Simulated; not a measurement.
# MoSe2/WSe2: short-period superlattices, part 3 of 5

How do the layer thicknesses change the gap of MoSe2/WSe2? The crystals are MoSe2 2H layers and WSe2 2H layers, on a common net of side 3.3 Å (+0.0 % and +0.0 % against typed lattice constants near PBE's). Layer spacings come from each crystal relaxed along the normal on that net, and the joins take the mean spacing. The stacks are then relaxed. The first steps treat the bulk crystals alone.

PBE+D3(BJ) DFT, plane waves, PAW files (the session's first sound run).

So far, gap on path (eV): step 3 (band edges, crystal MoSe2 2H layers) 0.722; step 5 (band edges, crystal WSe2 2H layers) 0.864.

## Step 7: Band edges of the superlattice, atomic layers of each crystal 6×6

This step: PBE DFT, plane waves, PAW files.

The band edges of this cell are searched, off the mesh as well. The next step's energy window follows from its gap.

Contents of input.yaml:

```yaml
crystal:
  lattice:
    - [3.3, 0.0, 0.0]
    - [-1.65, 2.8578838325, 0.0]
    - [0.0, 0.0, 25.4604074296]
  atoms:
    - { symbol: Se, position: [0.3333333333, 0.6666666667, 0.0] }
    - { symbol: Mo, position: [0.0, 0.0, 0.0654394313] }
    - { symbol: Se, position: [0.3333333333, 0.6666666667, 0.1308788626] }
    - { symbol: Se, position: [0.0, 0.0, 0.2493963288] }
    - { symbol: Mo, position: [0.3333333333, 0.6666666667, 0.3148357601] }
    - { symbol: Se, position: [0.0, 0.0, 0.3802751914] }
    - { symbol: Se, position: [0.3333333333, 0.6666666667, 0.4989826691] }
    - { symbol: W, position: [0.0, 0.0, 0.5648357601] }
    - { symbol: Se, position: [0.3333333333, 0.6666666667, 0.6306888511] }
    - { symbol: Se, position: [0.0, 0.0, 0.7495863403] }
    - { symbol: W, position: [0.3333333333, 0.6666666667, 0.8154394313] }
    - { symbol: Se, position: [0.0, 0.0, 0.8812925223] }
kpoints:
  mp_grid: { grid: [8, 8, 2] }
  band_path: { path: [VBM, CBM], npoints: 24 }
scf:
  occupations: { method: fixed }
  max_iter: 120
hamiltonian:
  xc: pbe
output:
  eigenvalues: true
  write_potential: true
  write_density: true
  volumetric_format: npy
  elf: true
```

The run is started by

```sh
$ dft run input.yaml --threads 8 --pin off --max-ram 20480MiB --backend cpu --events-out ev --progress --plain --runs-dir out
```

Numbers of over 12 decimals in the logs are rounded to 6 here.

Output:

```text
[...]
Crystal: 12 atoms, lattice volume = 240.118 Å³
Basis set: ecut = 420 eV, 4765 PW (Γ)
Bands: 111, of which v1, the nominal top of the filled ones, is band 92 counted from 1 (91 counted from 0)
Symmetry: 12 space group operations
[...]
k-points: 20 of 128
[...]
SCF iter   1: F=—  HF=-74441.484160 eV  |F-HF|=—  |Δ(HF+E_count)|=         —  Δρ=4.74e-3  dr2=5.37e-2  ethr=1.77e-3  ⟨swp⟩=4.8  Hψ=6851  notcnv=0  defer=286
[...]
SCF iter   9: F=-74441.504415 eV  HF=-74441.504415 eV  |F-HF|=2.68e-8  |Δ(HF+E_count)|=   7.47e-8  Δρ=2.48e-6  dr2=4.83e-8  ethr=5.43e-11  ⟨swp⟩=9.6  Hψ=7836  notcnv=0
SCF 1 converged in 9 iterations: F = -74441.504415 eV  dr2 = 4.83e-8
[...]
SCF converged after 9 iterations
Free energy (F): -74441.504415 eV
[...]
Internal energy: -74441.504415 eV  (E = F + TS)
E sigma→0 (E₀):  -74441.504415 eV
Fermi energy:    12.962021 eV
[...]
--- Band table (eV; the first three rows and the last of 20) ---
  k-point 0: bands = [... 88 lower, 12.1565, 12.7704, 12.7812, 12.9620, 15.2747, 15.2747, 15.3141, 15.3141, ... 15 higher]
  k-point 1: bands = [... 88 lower, 12.4478, 12.5527, 12.8810, 12.9479, 15.2750, 15.2750, 15.3136, 15.3136, ... 15 higher]
  k-point 2: bands = [... 88 lower, 12.2061, 12.4582, 12.4740, 12.5474, 14.8219, 14.8797, 14.9122, 15.0868, ... 15 higher]
  k-point 19: bands = [... 88 lower, 12.2495, 12.3119, 12.4444, 12.5367, 14.0704, 14.1052, 14.4487, 14.4651, ... 15 higher]
```

The job ended after 49 s (8 threads of Arm Neoverse N1, shared host; peak memory 1.7 GiB).

This step gave:

```yaml
free_energy: -74441.5044 eV
gap_on_the_k_mesh: 0.8584 eV
gap_on_path: 0.7534 eV, by band count; negative where bands overlap
edge_places_on_path: 0, 0.6942 1/A along the path
```

The electronic bands at the labelled points (eV, zero at the Fermi level (highest filled level under fixed occupations); v1 is the highest filled band, c1 the lowest empty one):

```csv
point,v4,v3,v2,v1,c1,c2,c3,c4
VBM,-0.81,-0.19,-0.18,0.00,2.31,2.31,2.35,2.35
halfway,-0.81,-0.69,-0.66,-0.62,1.54,1.69,1.72,1.93
CBM,-1.23,-1.21,-1.12,-1.10,0.75,1.14,1.18,1.64
```

Valence density in the ca plane at fractional y = 0.667, with atoms of Se and Mo and W within 0.2 Å of it. It is the smooth field of the valence electrons, not physical close to the nuclei.

Values in e/Å³, 5 rows by 16 columns, each cell a mean:
```
 0  1  0  0  0  0  1  0  0  0  0  0  0  0  1  0
 0  0  0  0  0  0  0  0  0  0  0  0  0  0  0  0
 5  0  1  8  0  0  0  2  4  0  0  0  6  3  0  2
11  0  1 15  1  0  0  3  5  0  0  0 12  5  0  3
 1  0  0  1  0  0  0  1  1  0  0  0  1  1  0  1
```
Columns run along c (16.0 Å, from fractional 0.00 to 0.63 of the cell), rows up along a (3.3 Å). Atoms in or near the plane, at fractional coordinates: Se at (0.00, 0.33), Se at (0.13, 0.33), Mo at (0.31, 0.33), Se at (0.50, 0.33).

Electrostatic potential energy in the ca plane at fractional y = 0.667, with atoms of Se and Mo and W within 0.2 Å of it. With pseudopotentials it is smooth inside the atoms' cores, unlike the true potential.

Ten even steps from '0' (-49 eV) to '9' (17 eV), each cell a mean:
```
98888999998878999999998877899999999987889999
98778999998778999999998766899999999987889999
99889988899889999999899877899999999998898888
99999754579999999987678888887678999999987546
99998510158999999867767999866767999999984102
99998300038999999868876899867876899999972000
99998400048999999867876899867876999999973000
99998631368999999976667999876667999999986324
99889877789889999998888888888889999998888777
```
Columns run along c (16.0 Å, from fractional 0.22 to 0.85 of the cell; values clipped at the 3rd and 97th percentile), rows up along a (3.3 Å). Atoms in or near the plane, at fractional coordinates: Mo at (0.31, 0.33), Se at (0.50, 0.33), Se at (0.63, 0.33), W at (0.82, 0.33).

ELF in the ca plane at fractional y = 0.667, with atoms of Se and Mo and W within 0.2 Å of it. It is the smooth field of the valence electrons, not physical close to the nuclei.

Ten even steps from '0' (0.03) to '9' (0.86), each cell a mean:
```
43213312333100378877522357788620023332133123
22113311221000378877532357788730001221133112
65322224666410257776322246777510256664222246
88731247888861024554245424554201688887422478
57752267658993001232577742321004997577522577
15752267426995000122774762210006995147522574
36752267537994000222676752210005996357522575
78742258889972013443367633442103898887522578
87522236788730146775223235766310478876322357
```
Columns run along c (16.0 Å, from fractional 0.00 to 0.63 of the cell), rows up along a (3.3 Å). Atoms in or near the plane, at fractional coordinates: Se at (0.00, 0.33), Se at (0.13, 0.33), Mo at (0.31, 0.33), Se at (0.50, 0.33).

The searched edges give 0.753 eV, under the 0.858 eV of the mesh, which misses an edge.

## Step 8: Minibands and complex bands along the stacking, atomic layers of each crystal 6×6, gap between the searched band edges 0.753412 eV

This step: PBE DFT, plane waves, PAW files; complex bands by layer matching along the plane's normal.

The whole cell is now the period, so open channels are minibands and Im kz is the decay through the stack.

input.yaml, as its differences from that of step 7:

```diff
@@ -20,3 +20,2 @@
   mp_grid: { grid: [8, 8, 2] }
-  band_path: { path: [VBM, CBM], npoints: 24 }
 scf:
@@ -28,5 +27,6 @@
   eigenvalues: true
-  write_potential: true
-  write_density: true
-  volumetric_format: npy
-  elf: true
+  transmission:
+    leads: [[0, 0]]
+    kpoints: [[0.0, 0.0], [0.1823, 0.1823]]
+    e_range: [-1.5, 2.25]
+    de: 0.05
```

Output:

```text
[...]
Crystal: 12 atoms, lattice volume = 240.118 Å³
Basis set: ecut = 420 eV, 4765 PW (Γ)
Bands: 111, of which v1, the nominal top of the filled ones, is band 92 counted from 1 (91 counted from 0)
Symmetry: 12 space group operations
[...]
k-points: 20 of 128
[...]
SCF iter   1: F=—  HF=-74441.484160 eV  |F-HF|=—  |Δ(HF+E_count)|=         —  Δρ=4.74e-3  dr2=5.37e-2  ethr=1.77e-3  ⟨swp⟩=4.8  Hψ=6851  notcnv=0  defer=286
[...]
SCF iter   9: F=-74441.504415 eV  HF=-74441.504415 eV  |F-HF|=2.68e-8  |Δ(HF+E_count)|=   7.47e-8  Δρ=2.48e-6  dr2=4.83e-8  ethr=5.43e-11  ⟨swp⟩=9.6  Hψ=7836  notcnv=0
SCF 1 converged in 9 iterations: F = -74441.504415 eV  dr2 = 4.83e-8
[...]
transmission: 40 of 80 steps passed
transmission: 80 of 80 steps passed
SCF converged after 9 iterations
Free energy (F): -74441.504415 eV
[...]
Internal energy: -74441.504415 eV  (E = F + TS)
E sigma→0 (E₀):  -74441.504415 eV
Fermi energy:    12.962021 eV
[...]
--- Band table (eV; the first three rows and the last of 20) ---
  k-point 0: bands = [... 88 lower, 12.1565, 12.7704, 12.7812, 12.9620, 15.2747, 15.2747, 15.3141, 15.3141, ... 15 higher]
  k-point 1: bands = [... 88 lower, 12.4478, 12.5527, 12.8810, 12.9479, 15.2750, 15.2750, 15.3136, 15.3136, ... 15 higher]
  k-point 2: bands = [... 88 lower, 12.2061, 12.4582, 12.4740, 12.5474, 14.8219, 14.8797, 14.9122, 15.0868, ... 15 higher]
  k-point 19: bands = [... 88 lower, 12.2495, 12.3119, 12.4444, 12.5367, 14.0704, 14.1052, 14.4487, 14.4651, ... 15 higher]
--- Transmission ---
  basis      : 85 plane waves across, 40 finite elements along
  points     : 2, as listed
  energies   : 76 from -1.500000 to 2.250000 eV about the Fermi level, 0.050000 eV apart; the leads are filled to 0.429197 eV, and channels, transmission and decay are at 0.450000 eV
  crystal 0  : Se8W2Mo2, at the sites [0, 0], period 25.4604 Å: whole cells are its period
    offset         : up to 0.0000 Å between an atom of the period and one for which it stands
    channels       : 0.000000e0 a spin
    conductance    : none, the energies end too early or step too widely for 300 K: set another output.transmission.e_range or a lower de, or, where they end at an eighth of basis.ecutwfc, a higher one
    slowest decay  : 0.1770 /Å at (0.1823, 0.1823)
```

It took 16 s on 8 threads; peak memory 1.5 GiB.

Numbers from this step:

```
decay constant at the filling level, zone centre          : 0.4806 Å⁻¹
decay constant at the filling level, slowest listed point : 0.177 Å⁻¹
```

Lower lead, k parallel (0, 0); values up to 0.7078 1/Å, a degenerate pair printed once or twice; energies at which all values exceed this have no row. Table of Im kz of the slowest decaying states by energy, zero at the highest filled level on the SCF mesh:

```csv
energy (eV),decay 1 (Å⁻¹),decay 2 (Å⁻¹),decay 3 (Å⁻¹),decay 4 (Å⁻¹)
-1.400,0.389,-,-,-
-1.200,0.495,-,-,-
-1.000,0.0364,0.552,-,-
-0.800,0.588,-,-,-
-0.600,0.613,-,-,-
-0.400,0.629,-,-,-
-0.200,0.641,-,-,-
0.000,0.00203,0.647,0.652,-
0.200,0.444,0.650,-,-
0.400,0.475,0.65,-,-
0.600,0.494,0.647,-,-
0.800,0.508,0.643,-,-
1.000,0.505,0.530,0.636,-
1.200,0.524,0.630,-,-
1.400,0.447,0.609,0.631,0.698
1.600,0.421,0.631,0.641,-
1.800,0.404,0.589,0.660,-
2.000,0.391,0.502,0.564,0.672
2.200,0.379,0.446,0.680,-
```

Lower lead, k parallel (0.1823, 0.1823); values up to 0.7078 1/Å, a degenerate pair printed once or twice; energies at which all values exceed this have no row. Table of Im kz of the slowest decaying states by energy, zero at the highest filled level on the SCF mesh:

```csv
energy (eV),decay 1 (Å⁻¹),decay 2 (Å⁻¹),decay 3 (Å⁻¹)
-1.50,0.161,0.218,0.690
-1.40,0.190,0.256,0.536
-1.30,0.209,0.277,0.394
-1.20,0.183,0.231,0.271
-1.10,0.124,0.234,0.276
-1.00,0.242,0.342,-
-0.90,0.248,0.381,-
-0.80,0.252,0.406,-
-0.70,0.255,0.425,-
-0.60,0.257,0.440,-
-0.50,0.257,0.453,-
-0.40,0.256,0.464,-
-0.30,0.254,0.472,0.477
-0.20,0.250,0.458,0.509
-0.10,0.245,0.456,0.528
0.00,0.238,0.455,0.545
0.10,0.230,0.455,0.562
0.20,0.219,0.455,0.579
0.30,0.205,0.455,0.599
0.45,0.177,0.455,0.635
0.55,0.151,0.454,0.670
0.65,0.113,0.453,-
0.75,0.0216,0.452,-
0.85,0.0343,0.451,-
0.95,0.449,-,-
1.05,0.447,-,-
1.15,0.0067,0.445,0.705
1.25,0.445,0.559,-
1.35,0.452,0.469,-
1.45,0.00254,0.417,0.427
1.55,0.321,0.437,-
1.65,0.153,0.438,-
1.75,0.0240,0.177,0.438
1.85,0.0540,0.176,0.438
1.95,0.186,0.438,-
2.05,0.0553,0.154,0.437
2.15,0.0997,0.437,-
2.25,0.149,0.438,-
```

At the listed wavevectors the last open channel is at -0.10 eV and the next at +0.80 eV on the grid. At +0.45 eV, the grid energy nearest the filling level (the middle of the gap on the SCF mesh), the slowest state at the listed wavevectors decays with κ = 0.177 Å⁻¹, its amplitude falling by e over 5.6 Å.

## Step 9: Relaxing the interfaces, stack MoSe2 12 / WSe2 12, atomic layers of each crystal 12×12

This step: PBE+D3(BJ) DFT, plane waves, PAW files.

System of this step: MoSe2 (12) / WSe2 (12). The cell holds 24 atoms: 16 Se, 4 Mo and 4 W. Its edges and angles: a = 3.300 Å, b = 3.300 Å, c = 50.921 Å, α = 90.0°, β = 90.0°, γ = 120.0°. Regions: 0: MoSe2, 12 atoms (8 Se and 4 Mo); 1: WSe2, 12 atoms (8 Se and 4 W). The structure's axis is c.

The stack is relaxed at a fixed cell, since the spacings at the joins were only estimated. The total length stays as laid.

Contents of input.yaml:

```yaml
crystal:
  lattice:
    - [3.3, 0.0, 0.0]
    - [-1.65, 2.8578838325, 0.0]
    - [0.0, 0.0, 50.9208148592]
  atoms:
    - { symbol: Se, position: [0.3333333333, 0.6666666667, 0.0] }
    - { symbol: Mo, position: [0.0, 0.0, 0.0327197156] }
    - { symbol: Se, position: [0.3333333333, 0.6666666667, 0.0654394313] }
    - { symbol: Se, position: [0.0, 0.0, 0.1246981644] }
    - { symbol: Mo, position: [0.3333333333, 0.6666666667, 0.1574178801] }
    - { symbol: Se, position: [0.0, 0.0, 0.1901375957] }
    - { symbol: Se, position: [0.3333333333, 0.6666666667, 0.2493963288] }
    - { symbol: Mo, position: [0.0, 0.0, 0.2821160445] }
    - { symbol: Se, position: [0.3333333333, 0.6666666667, 0.3148357601] }
    - { symbol: Se, position: [0.0, 0.0, 0.3740944933] }
    - { symbol: Mo, position: [0.3333333333, 0.6666666667, 0.4068142089] }
    - { symbol: Se, position: [0.0, 0.0, 0.4395339245] }
    - { symbol: Se, position: [0.3333333333, 0.6666666667, 0.4988876634] }
    - { symbol: W, position: [0.0, 0.0, 0.5318142089] }
    - { symbol: Se, position: [0.3333333333, 0.6666666667, 0.5647407544] }
    - { symbol: Se, position: [0.0, 0.0, 0.624189499] }
    - { symbol: W, position: [0.3333333333, 0.6666666667, 0.6571160445] }
    - { symbol: Se, position: [0.0, 0.0, 0.69004259] }
    - { symbol: Se, position: [0.3333333333, 0.6666666667, 0.7494913346] }
    - { symbol: W, position: [0.0, 0.0, 0.7824178801] }
    - { symbol: Se, position: [0.3333333333, 0.6666666667, 0.8153444256] }
    - { symbol: Se, position: [0.0, 0.0, 0.8747931701] }
    - { symbol: W, position: [0.3333333333, 0.6666666667, 0.9077197156] }
    - { symbol: Se, position: [0.0, 0.0, 0.9406462611] }
kpoints:
  mp_grid: { grid: [8, 8, 2] }
scf:
  occupations: { method: fixed }
  max_iter: 120
hamiltonian:
  xc: pbe
  dispersion: d3bj
output:
  eigenvalues: false
  forces: true
relax:
  f_tol: 0.02
  max_steps: 40
```

Output:

```text
[...]
Crystal: 24 atoms, lattice volume = 480.235 Å³
Basis set: ecut = 420 eV, 9531 PW (Γ), exchange–correlation on 48×48×720 points (8 copies of the dense FFT grid, shifted against one another)
Bands: 221, of which v1, the nominal top of the filled ones, is band 184 counted from 1 (183 counted from 0)
Symmetry: 12 space group operations
[...]
k-points: 20 of 128
[...]
SCF iter   1: F=—  HF=-148894.296248 eV  |F-HF|=—  |Δ(HF+E_count)|=         —  Δρ=4.72e-3  dr2=7.95e-2  ethr=1.77e-3  ⟨swp⟩=4.8  Hψ=13027  notcnv=0  defer=633
[...]
SCF iter   7: F=-148894.339965 eV  HF=-148894.339966 eV  |F-HF|=4.02e-7  |Δ(HF+E_count)|=   3.78e-6  Δρ=1.55e-5  dr2=1.96e-6  ethr=2.72e-9  ⟨swp⟩=4.0  Hψ=14200  notcnv=0
SCF 1 converged in 7 iterations: F = -148894.339965 eV  dr2 = 1.96e-6
[...]
relax step   1: F+E_penalty+E_count = -148894.33996513 eV  Δ(F+E_penalty+E_count) = +0.000e0 eV  max|allowed force component| = 7.719e-3 eV/Å  Δτ_max = 0.0000 Å  (7 SCF iters, dr2 threshold 1.00e-5 eV, accepted)
[...]
SCF iter   4: F=-148894.339966 eV  HF=-148894.339966 eV  |F-HF|=3.21e-8  |Δ(HF+E_count)|=   1.80e-7  Δρ=1.62e-6  dr2=3.96e-8  ethr=2.72e-11  ⟨swp⟩=3.0  Hψ=14409  notcnv=0
SCF 2 converged in 4 iterations: F = -148894.339966 eV  dr2 = 3.96e-8
relax step   2: F+E_penalty+E_count = -148894.33996627 eV  Δ(F+E_penalty+E_count) = -1.138e-6 eV  max|allowed force component| = 7.696e-3 eV/Å  Δτ_max = 0.0000 Å  (4 SCF iters, accepted)
SCF converged after 4 iterations
Free energy (F): -148894.339966 eV
[...]
Internal energy: -148894.339966 eV  (E = F + TS)
E sigma→0 (E₀):  -148894.339966 eV
Fermi energy:    12.976992 eV
[...]
--- Forces (eV/Å), atoms counted from 1 ---
  atom   1  Se     0.00000000    -0.00000000     0.00769607
  atom   2  Mo     0.00000000     0.00000000    -0.00481817
  atom   3  Se     0.00000000    -0.00000000    -0.00244860
  atom   4  Se     0.00000000     0.00000000     0.00210193
  atom   5  Mo    -0.00000000     0.00000000    -0.00007198
  atom   6  Se    -0.00000000     0.00000000    -0.00219906
  atom   7  Se     0.00000000    -0.00000000     0.00219906
  atom   8  Mo     0.00000000     0.00000000     0.00007198
  atom   9  Se     0.00000000    -0.00000000    -0.00210193
  atom  10  Se     0.00000000     0.00000000     0.00244860
  atom  11  Mo     0.00000000    -0.00000000     0.00481817
  atom  12  Se     0.00000000     0.00000000    -0.00769607
  atom  13  Se     0.00000000    -0.00000000    -0.00301494
  atom  14  W      0.00000000     0.00000000     0.00470293
  atom  15  Se     0.00000000    -0.00000000    -0.00161260
  atom  16  Se     0.00000000     0.00000000     0.00232680
  atom  17  W      0.00000000    -0.00000000     0.00010420
  atom  18  Se     0.00000000     0.00000000    -0.00224474
  atom  19  Se     0.00000000    -0.00000000     0.00224474
  atom  20  W      0.00000000     0.00000000    -0.00010420
  atom  21  Se     0.00000000    -0.00000000    -0.00232680
  atom  22  Se     0.00000000     0.00000000     0.00161260
  atom  23  W      0.00000000    -0.00000000    -0.00470293
  atom  24  Se     0.00000000     0.00000000     0.00301494
  max |Σ_I F_I| component: 1.85e-17 eV/Å
--- Relaxed structure (2 steps of the walk, 2 accepted, 0 SCFs on fresh bases) ---
  F+E_penalty+E_count = -148894.33996627 eV   max|allowed force component| = 7.696e-3 eV/Å
  atoms:
    - { symbol: Se, position: [0.333333, 0.666667, 2.0833331732204395e-11] }
    - { symbol: Mo, position: [9.251858539620026e-18, -5.0885221963063406e-17, 0.032720] }
    - { symbol: Se, position: [0.333333, 0.666667, 0.065439] }
    - { symbol: Se, position: [9.251858539620026e-18, -5.0885221963063406e-17, 0.124698] }
    - { symbol: Mo, position: [0.333333, 0.666667, 0.157418] }
    - { symbol: Se, position: [9.251858539620026e-18, -5.0885221963063406e-17, 0.190138] }
    - { symbol: Se, position: [0.333333, 0.666667, 0.249396] }
    - { symbol: Mo, position: [9.251858539620026e-18, -5.0885221963063406e-17, 0.282116] }
    - { symbol: Se, position: [0.333333, 0.666667, 0.314836] }
    - { symbol: Se, position: [9.251858539620026e-18, -5.0885221963063406e-17, 0.374094] }
    - { symbol: Mo, position: [0.333333, 0.666667, 0.406814] }
    - { symbol: Se, position: [9.251858539620026e-18, -5.0885221963063406e-17, 0.439534] }
    - { symbol: Se, position: [0.333333, 0.666667, 0.498888] }
    - { symbol: W, position: [9.251858539620026e-18, -5.0885221963063406e-17, 0.531814] }
    - { symbol: Se, position: [0.333333, 0.666667, 0.564741] }
    - { symbol: Se, position: [9.251858539620026e-18, -5.0885221963063406e-17, 0.624189] }
    - { symbol: W, position: [0.333333, 0.666667, 0.657116] }
    - { symbol: Se, position: [9.251858539620026e-18, -5.0885221963063406e-17, 0.690043] }
    - { symbol: Se, position: [0.333333, 0.666667, 0.749491] }
    - { symbol: W, position: [9.251858539620026e-18, -5.0885221963063406e-17, 0.782418] }
    - { symbol: Se, position: [0.333333, 0.666667, 0.815344] }
    - { symbol: Se, position: [9.251858539620026e-18, -5.0885221963063406e-17, 0.874793] }
    - { symbol: W, position: [0.333333, 0.666667, 0.907720] }
    - { symbol: Se, position: [9.251858539620026e-18, -5.0885221963063406e-17, 0.940646] }
[...]
```

Elapsed: 48 s, on 8 threads; peak memory 4.7 GiB; 6.3 min of CPU time.

No atom moved by 0.005 Å in the relaxation.

Numbers from this step:

```
free energy  : -148894.3400 eV
Fermi energy : 12.98 eV
```

The largest force component on a free atom ends at 0.0077 eV/Å.

(Part 3 of 5 ends here.)

[Logs are printed without paths, hosts, clocks, repeated set-up lines and the standing remarks that a program may print on its own settings, such as how far it seeks lower states.]

[Hosts, paths, dates, database ids (printed as entryN), source tags and the programs' standing remarks are cut or masked in the printed files.]
